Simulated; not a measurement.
# Simulated STM of Fe(100)-(3x1)-Bi, hollow site, part 4 of 4

What would an STM show on Fe(100)-(3x1)-Bi, hollow site at several biases?

Plane-wave DFT, PBE, built-in PAW (the session's first sound run).

So far, work function, upper face (eV): step 2 (relaxation) 3.91; step 3 (band densities for the images) 3.90.

**5. The same run with other settings**

This step: plane-wave DFT, PBE, built-in PAW; Tersoff-Hamann images, but for the change named below.

Another changed input: it repeats the earlier run that gave the images with scf.mixing.algorithm to msr1, scf.mixing.beta to 0.3, scf.occupations.width from 0.05 to 0.1 and hamiltonian.dispersion to d3bjatm; its output block differs too.

Contents of input.yaml:

```yaml
crystal:
  lattice:
    - [8.61, 0.0, 0.0]
    - [0.0, 2.87, 0.0]
    - [0.0, 0.0, 24.7487682793]
  atoms:
    - { symbol: Fe, position: [1.7e-09, 0.0, 0.3434514358], spin: 2.5 }
    - { symbol: Fe, position: [0.3333333317, 0.0, 0.3434514358], spin: 2.5 }
    - { symbol: Fe, position: [0.6666666667, 0.0, 0.3434514358], spin: 2.5 }
    - { symbol: Fe, position: [0.1666666667, 0.5, 0.4014341194], spin: 2.5 }
    - { symbol: Fe, position: [0.5000000017, 0.5, 0.4014341194], spin: 2.5 }
    - { symbol: Fe, position: [0.8333333317, 0.5, 0.4014341194], spin: 2.5 }
    - { symbol: Fe, position: [0.0016780071, 0.0, 0.459590453], spin: 2.5 }
    - { symbol: Fe, position: [0.3316553263, 0.0, 0.459590453], spin: 2.5 }
    - { symbol: Fe, position: [0.6666666667, 0.0, 0.4576123937], spin: 2.5 }
    - { symbol: Fe, position: [0.1666666667, 0.5, 0.5197852459], spin: 2.5 }
    - { symbol: Fe, position: [0.5034099885, 0.5, 0.5150872488], spin: 2.5 }
    - { symbol: Fe, position: [0.8299233448, 0.5, 0.5150872488], spin: 2.5 }
    - { symbol: Fe, position: [-0.0226892594, 0.0, 0.5726266277], spin: 2.5 }
    - { symbol: Fe, position: [0.3560225928, 0.0, 0.5726266277], spin: 2.5 }
    - { symbol: Fe, position: [0.6666666667, 0.0, 0.5722686042], spin: 2.5 }
    - { symbol: Bi, position: [0.1666666667, 0.5, 0.6453843503] }
magnetization:
  spin_polarized: true
kpoints:
  mp_grid: { grid: [8, 20, 1] }
hamiltonian:
  xc: pbe
  dispersion: d3bjatm
scf:
  occupations: { method: fermi_dirac, width: 0.1 }
  convergence: { dr2_threshold: 1.0e-09 }
  n_extra_bands: 31
  mixing: { algorithm: msr1, beta: 0.3 }
efield:
  axis: 3
  dipole_correction: true
  ramp_position: 0.97
  ramp_width: 0.06
output:
  band_densities: [{ e_range: [-1.0, 0] }, { e_range: [0, 1.0] }]
  write_potential: true
  write_density: true
  volumetric_format: npy
```

The run is started by

```console
$ dft run input.yaml --threads 4 --pin off --max-ram 12288MiB --backend cpu --events-out ev --progress --plain --runs-dir out
```

Numbers of over 12 decimals in the logs are rounded to 6 here.

What it wrote:

```text
[...]
Crystal: 16 atoms, lattice volume = 611.559 Å³
Basis set: ecut = 420 eV, 11967 PW (Γ)
Bands: 159, of which v1, the nominal top of the filled ones, is band 128 counted from 1 (127 counted from 0)
Symmetry: 4 space group operations
k-points: 55 of 160
[...]
Starting moments: Σ|m| = 37.5 μB on 15 of 16 sites
[...]
SCF iter   1: F=—  HF=-79598.190311 eV  |F-HF|=—  |Δ(HF+E_count)|=         —  Δρ=4.88e-2 (↑2.81e-2 ↓4.88e-2)  dr2=5.35e1  dr2_m=7.05e0  M=38.723 μB ∫|m|=39.316 μB  β_m=0.30  ethr=3.10e-3  p=-0.000 e·Å  D=-1.01e-6 V/Å  ΔV_dip=0.00 eV  dr2_dipole=7.39e-1  V_vac-E_F(+/−)=7.10/7.10 eV  ⟨swp⟩=8.0  Hψ=85820  notcnv=0  defer=9
[...]
SCF iter  18: F=-79601.267271 eV  HF=-79601.267271 eV  |F-HF|=1.18e-9  |Δ(HF+E_count)|=  4.22e-10  Δρ=1.29e-7 (↑7.84e-8 ↓1.29e-7)  dr2=9.24e-10  dr2_m=1.93e-11  M=38.805 μB ∫|m|=40.722 μB  ethr=1.00e-12  p=-0.010 e·Å  D=-2.84e-3 V/Å  ΔV_dip=0.07 eV  dr2_dipole=2.08e-10  V_vac-E_F(+/−)=3.91/3.84 eV  ⟨swp⟩=7.6  Hψ=60245  notcnv=0
WARN: dispersion: an atom stands within reach of a switch of its C6 between two reference coordination numbers of its element: through that C6 alone, e_disp changes by 0.025 eV or more while the distances to its neighbours run over a stretch of 0.05 Å that contains this geometry (sites counted from 0 in the run's list of atoms or, in a supercell that it derives, in that cell's: here a list of 16) — site 0 (Fe): coordination number 5.373 (about 4.88 to 5.86 with every neighbour 0.05 Å farther or nearer), switch near 5.393 between the references 1.648 (weight 0.76) and 9.138 (weight 0.24), e_disp changing by some 0.15 eV; [rest of the remark cut]
SCF 1 converged in 18 iterations: F = -79601.267271 eV  dr2 = 9.24e-10
[...]
SCF converged after 18 iterations
Magnetization: 38.8050 μB (146.9025 up, 108.0975 down)
Absolute magnetization: 40.7264 μB (∫|ρ↑−ρ↓|, with the PAW one-centre terms)
[...]
Per-site moments (μB) at R_I (Å): [(2.972889, 1.025266), (2.972889, 1.025266), (2.972149, 1.025266), (2.388530, 1.022865), (2.395478, 1.014742), (2.395478, 1.014742), (2.493919, 1.021513), (2.493919, 1.021513), (2.440264, 1.014742), (2.572627, 1.035082), (2.251772, 0.984611), (2.251772, 0.984611), (2.552238, 0.984611), (2.552238, 0.984611), (2.929467, 1.013588), (-0.059292, 1.163782)]
Free energy (F): -79601.267271 eV
[...]
Internal energy: -79600.724751 eV  (E = F + TS)
E sigma→0 (E₀):  -79600.996011 eV
Entropy (-TS):   -0.542521 eV (-33.908 meV/atom)
Fermi energy:    3.287104 eV
Dipole field:    D = -0.002847 V/Å  (p = -0.009623 e·Å, saw-weighted, corrected)
Work function:   Φ+ = 3.9106 eV   Φ− = 3.8401 eV
[...]
--- Band table (eV; the first three rows and the last of 110) ---
  k-point 0 ↑: bands = [... 124 lower, 1.8160, 1.8174, 1.8714, 1.8926, 1.9110, 1.9351, 1.9868, 1.9984, ... 27 higher]
  k-point 1 ↑: bands = [... 124 lower, 1.8230, 1.8542, 1.8892, 1.8990, 1.9051, 1.9530, 1.9795, 2.0672, ... 27 higher]
  k-point 2 ↑: bands = [... 124 lower, 1.8336, 1.8522, 1.8673, 1.9320, 1.9333, 1.9384, 2.0044, 2.0580, ... 27 higher]
  k-point 54 ↓: bands = [... 124 lower, 4.7363, 4.7800, 4.8122, 4.8516, 4.9382, 4.9776, 5.0082, 5.0131, ... 27 higher]
--- Band densities, each state counted as filled ---
  window                                       electrons  max residual (eV)  cut levels
  e_range: [-1, 0]                 11.806250 + 11.806250             6.9e-6           0
  e_range: [0, 1]                   3.087500 + 12.281250             9.7e-6           0
```

Elapsed: 28 min, on 4 threads of Arm Neoverse V1, shared host; peak memory 9.9 GiB; 1.8 h of CPU time.

This step gave:

```
energy at zero smearing        : -79600.9960 eV
total moment                   : 38.81 μB
work function, upper face      : 3.911 eV
work function, lower face      : 3.840 eV
dipole along the normal        : -0.009623 e·Å
decay constant at -1 V         : 1.143 Å⁻¹
decay constant at +1 V         : 1.039 Å⁻¹
step between the vacuum levels : 0.07047 eV
```

Tip height over the top atom over a1 and a2. Constant current at the density 1.069e-04 e/Å^3, sample bias -1 V.

Values in Å, 12 rows by 16 columns, each cell a mean:
```
3.12 3.29 3.37 3.37 3.27 3.08 2.79 2.39 1.98 1.75 1.66 1.67 1.78 2.04 2.44 2.82
3.14 3.31 3.40 3.39 3.29 3.10 2.81 2.41 1.99 1.75 1.66 1.67 1.78 2.05 2.46 2.85
3.17 3.34 3.42 3.42 3.32 3.13 2.84 2.44 2.01 1.76 1.66 1.67 1.78 2.06 2.49 2.88
3.20 3.37 3.45 3.45 3.35 3.17 2.87 2.47 2.03 1.76 1.66 1.67 1.79 2.08 2.52 2.91
3.22 3.39 3.47 3.47 3.37 3.19 2.89 2.49 2.04 1.76 1.67 1.67 1.79 2.10 2.54 2.93
3.23 3.40 3.48 3.47 3.38 3.20 2.90 2.50 2.04 1.76 1.67 1.67 1.79 2.10 2.55 2.94
3.23 3.40 3.48 3.47 3.38 3.19 2.90 2.50 2.04 1.76 1.67 1.67 1.79 2.10 2.54 2.94
3.21 3.38 3.46 3.45 3.36 3.17 2.88 2.48 2.03 1.76 1.67 1.67 1.79 2.09 2.53 2.92
3.18 3.36 3.44 3.43 3.34 3.15 2.86 2.46 2.02 1.76 1.66 1.67 1.79 2.07 2.50 2.89
3.15 3.32 3.41 3.40 3.30 3.11 2.82 2.42 2.00 1.75 1.66 1.67 1.78 2.05 2.47 2.86
3.12 3.30 3.38 3.37 3.28 3.09 2.79 2.40 1.99 1.75 1.66 1.67 1.78 2.04 2.44 2.83
3.11 3.29 3.37 3.36 3.27 3.07 2.78 2.39 1.98 1.75 1.66 1.67 1.77 2.03 2.43 2.82
```
Columns: a1 from 0 to 0.967; rows upwards: a2 from 0 to 0.95.

Tip height over the top atom over a1 and a2. Constant current at the density 1.076e-04 e/Å^3, sample bias -1 V, tip polarisation 0.4 along the up spin.

Ten even steps from '_' (1.62 Å) to '@' (3.48 Å):
```
##%%%%@@@@@@@@@@%%%%####**++--::..______________..::--++**##
##%%%%@@@@@@@@@@%%%%####**++--::..______________..::--++**##
##%%@@@@@@@@@@@@@@%%####**++--::..______________..::--++**##
%%%%@@@@@@@@@@@@@@%%%%##**++--::..______________..::--++**##
%%%%@@@@@@@@@@@@@@%%%%##**++==::..______________..::==++**##
%%%%@@@@@@@@@@@@@@%%%%##**++==::..______________..::==++**##
%%%%@@@@@@@@@@@@@@%%%%##**++==::..______________..::==++**##
%%%%@@@@@@@@@@@@@@%%%%##**++==::..______________..::==++**##
%%%%@@@@@@@@@@@@@@%%%%##**++==::..______________..::==++**##
%%%%@@@@@@@@@@@@@@%%%%##**++==::..______________..::==++**##
%%%%@@@@@@@@@@@@@@%%%%##**++==::..______________..::==++**##
%%%%@@@@@@@@@@@@@@%%%%##**++==::..______________..::==++**##
%%%%@@@@@@@@@@@@@@%%%%##**++==::..______________..::==++**##
%%%%@@@@@@@@@@@@@@%%%%##**++==::..______________..::==++**##
%%%%@@@@@@@@@@@@@@%%%%##**++==::..______________..::==++**##
%%%%@@@@@@@@@@@@@@%%%%##**++--::..______________..::--++**##
##%%@@@@@@@@@@@@@@%%####**++--::..______________..::--++**##
##%%%%@@@@@@@@@@%%%%####**++--::..______________..::--++**##
##%%%%@@@@@@@@@@%%%%####**++--::..______________..::--++**##
##%%%%@@@@@@@@@@%%%%####**++--::..______________..::--++**##
```
Columns: a1 from 0 to 0.967; rows upwards: a2 from 0 to 0.95.

Tip height over the top atom over a1 and a2. Constant current at the density 1.826e-04 e/Å^3, sample bias +1 V.

Values in Å, 12 rows by 16 columns, each cell a mean:
```
3.13 3.35 3.46 3.45 3.33 3.09 2.71 2.30 2.07 2.03 2.03 2.03 2.03 2.10 2.34 2.76
3.15 3.37 3.47 3.46 3.34 3.10 2.73 2.31 2.07 2.03 2.03 2.03 2.03 2.10 2.35 2.78
3.17 3.39 3.49 3.48 3.36 3.12 2.75 2.32 2.07 2.02 2.02 2.02 2.02 2.09 2.37 2.80
3.19 3.41 3.50 3.50 3.38 3.15 2.78 2.34 2.07 2.01 2.02 2.02 2.02 2.09 2.38 2.83
3.21 3.42 3.52 3.51 3.40 3.16 2.80 2.35 2.06 2.01 2.01 2.01 2.01 2.09 2.39 2.84
3.22 3.43 3.52 3.51 3.40 3.17 2.81 2.35 2.06 2.01 2.01 2.01 2.01 2.09 2.40 2.85
3.21 3.42 3.52 3.51 3.40 3.17 2.80 2.35 2.06 2.01 2.01 2.01 2.01 2.09 2.40 2.85
3.20 3.41 3.51 3.50 3.39 3.15 2.79 2.34 2.06 2.01 2.02 2.02 2.02 2.09 2.39 2.83
3.18 3.40 3.49 3.49 3.37 3.14 2.77 2.33 2.07 2.02 2.02 2.02 2.02 2.09 2.37 2.81
3.16 3.37 3.47 3.47 3.35 3.11 2.74 2.31 2.07 2.02 2.03 2.03 2.03 2.10 2.36 2.79
3.14 3.36 3.46 3.45 3.33 3.09 2.72 2.30 2.07 2.03 2.03 2.03 2.03 2.10 2.34 2.76
3.13 3.35 3.45 3.44 3.32 3.08 2.71 2.30 2.08 2.03 2.03 2.03 2.03 2.10 2.34 2.75
```
Columns: a1 from 0 to 0.967; rows upwards: a2 from 0 to 0.95.

Tip height over the top atom over a1 and a2. Constant current at the density 1.868e-04 e/Å^3, sample bias +1 V, tip polarisation 0.4 along the up spin.

Values in Å, 12 rows by 16 columns, each cell a mean:
```
3.14 3.35 3.44 3.44 3.32 3.10 2.74 2.31 2.03 1.96 1.95 1.95 1.96 2.06 2.36 2.79
3.16 3.36 3.46 3.45 3.34 3.11 2.76 2.33 2.03 1.96 1.95 1.95 1.96 2.06 2.37 2.81
3.18 3.38 3.48 3.47 3.36 3.14 2.79 2.35 2.03 1.95 1.95 1.95 1.96 2.07 2.40 2.83
3.20 3.40 3.50 3.49 3.38 3.16 2.81 2.37 2.03 1.95 1.94 1.94 1.95 2.07 2.42 2.86
3.22 3.42 3.51 3.50 3.39 3.18 2.83 2.39 2.04 1.94 1.94 1.94 1.95 2.07 2.43 2.88
3.23 3.42 3.51 3.51 3.40 3.18 2.84 2.39 2.04 1.94 1.93 1.93 1.95 2.08 2.44 2.89
3.22 3.42 3.51 3.50 3.40 3.18 2.84 2.39 2.04 1.94 1.94 1.94 1.95 2.07 2.44 2.88
3.21 3.41 3.50 3.49 3.39 3.17 2.82 2.38 2.03 1.94 1.94 1.94 1.95 2.07 2.43 2.87
3.19 3.39 3.48 3.48 3.37 3.15 2.80 2.36 2.03 1.95 1.94 1.94 1.95 2.07 2.41 2.84
3.16 3.37 3.46 3.46 3.35 3.12 2.77 2.34 2.03 1.95 1.95 1.95 1.96 2.06 2.38 2.81
3.15 3.35 3.45 3.44 3.33 3.10 2.75 2.32 2.03 1.96 1.95 1.95 1.96 2.06 2.36 2.79
3.13 3.34 3.44 3.43 3.32 3.09 2.74 2.31 2.03 1.96 1.95 1.95 1.96 2.06 2.36 2.78
```
Columns: a1 from 0 to 0.967; rows upwards: a2 from 0 to 0.95.

Site moment by atom:

```csv
atom,site moment (μB)
Fe1,2.97
Fe2,2.97
Fe3,2.97
Fe4,2.39
Fe5,2.40
Fe6,2.40
Fe7,2.49
Fe8,2.49
Fe9,2.44
Fe10,2.57
Fe11,2.25
Fe12,2.25
Fe13,2.55
Fe14,2.55
Fe15,2.93
Bi16,-0.06
```

```
                                                 quantity   this run  earlier run  difference
                           work function, upper face (eV)      3.911        3.900       0.010
                           work function, lower face (eV)      3.840        3.816       0.024
                            dipole along the normal (e·Å)  -0.009623     -0.01152      0.0019
                                        total moment (μB)      38.81        39.08       -0.27
                             decay constant at -1 V (Å⁻¹)      1.143        1.141      0.0012
               corrugation at -1 V, setpoint from 3 Å (Å)      1.844        1.838      0.0063
corrugation at -1 V, setpoint from 3 Å, polarised tip (Å)      1.853        1.850      0.0036
                             decay constant at +1 V (Å⁻¹)      1.039        1.038      0.0012
               corrugation at +1 V, setpoint from 3 Å (Å)      1.534        1.537     -0.0030
```

What moves beyond 0.01 in its unit (for the dipole 0.5 % and 5e-5 e·Å, for corrugations under 0.1 Å a tenth of their size): dipole along the normal (+0.0019 e·Å), total moment (-0.275 μB), work function, lower face (+0.0241 eV) and work function, upper face (+0.0102 eV).

**6. Summary of results**

```yaml
work_function: 3.90 eV
filled_states_sample_bias_minus_0p3_v_setpoint_the_mean_density_at_3_a: corrugation 1.8 Å, highest over Bi
filled_states_sample_bias_minus_0p3_v_setpoint_the_mean_density_at_5_a: corrugation 1.3 Å, highest over Bi
filled_states_sample_bias_minus_1_v_setpoint_the_mean_density_at_3_a: corrugation 1.8 Å, highest over Bi
filled_states_sample_bias_minus_1_v_setpoint_the_mean_density_at_5_a: corrugation 1.4 Å, highest over Bi
filled_states_sample_bias_minus_2_v_setpoint_the_mean_density_at_3_a: corrugation 1.9 Å, highest over Bi
filled_states_sample_bias_minus_2_v_setpoint_the_mean_density_at_5_a: corrugation 1.4 Å, highest over Bi
empty_states_sample_bias_plus_0p3_v_setpoint_the_mean_density_at_3_a: corrugation 1.6 Å, highest over Bi
empty_states_sample_bias_plus_0p3_v_setpoint_the_mean_density_at_5_a: corrugation 1.5 Å, highest over Bi
empty_states_sample_bias_plus_1_v_setpoint_the_mean_density_at_3_a: corrugation 1.5 Å, highest over Bi
empty_states_sample_bias_plus_1_v_setpoint_the_mean_density_at_5_a: corrugation 1.3 Å, highest over Bi
empty_states_sample_bias_plus_2_v_setpoint_the_mean_density_at_3_a: corrugation 1.6 Å, highest over Bi
empty_states_sample_bias_plus_2_v_setpoint_the_mean_density_at_5_a: corrugation 1.2 Å, highest over Bi
```

In words: The bright spots lie over Bi in the filled states and over Bi in the empty states, with corrugations from 1.2 to 1.9 Å. Between 3 and 5 Å the density falls as exp(−2κz) with κ from 0.90 to 1.20 Å⁻¹, so the current drops by a factor of 6.0 to 11 per ångström. A spin-polarised tip changes the corrugation; over all biases run the largest change is from 1.6 to 1.7 Å. The Tersoff-Hamann model takes an s-wave tip and leaves out forces between tip and sample. The in-plane cell was held at the value typed in, not relaxed. The magnetic order is the one reached from the typed start; other orders were not compared. Spin-orbit coupling is left out, which matters for the bands of elements this heavy.

[Logs are printed without paths, hosts, clocks, repeated set-up lines and the standing remarks that a program may print on its own settings, such as how far it seeks lower states.]

[Hosts, paths, dates, database ids (printed as entryN), source tags and the programs' standing remarks are cut or masked in the printed files.]
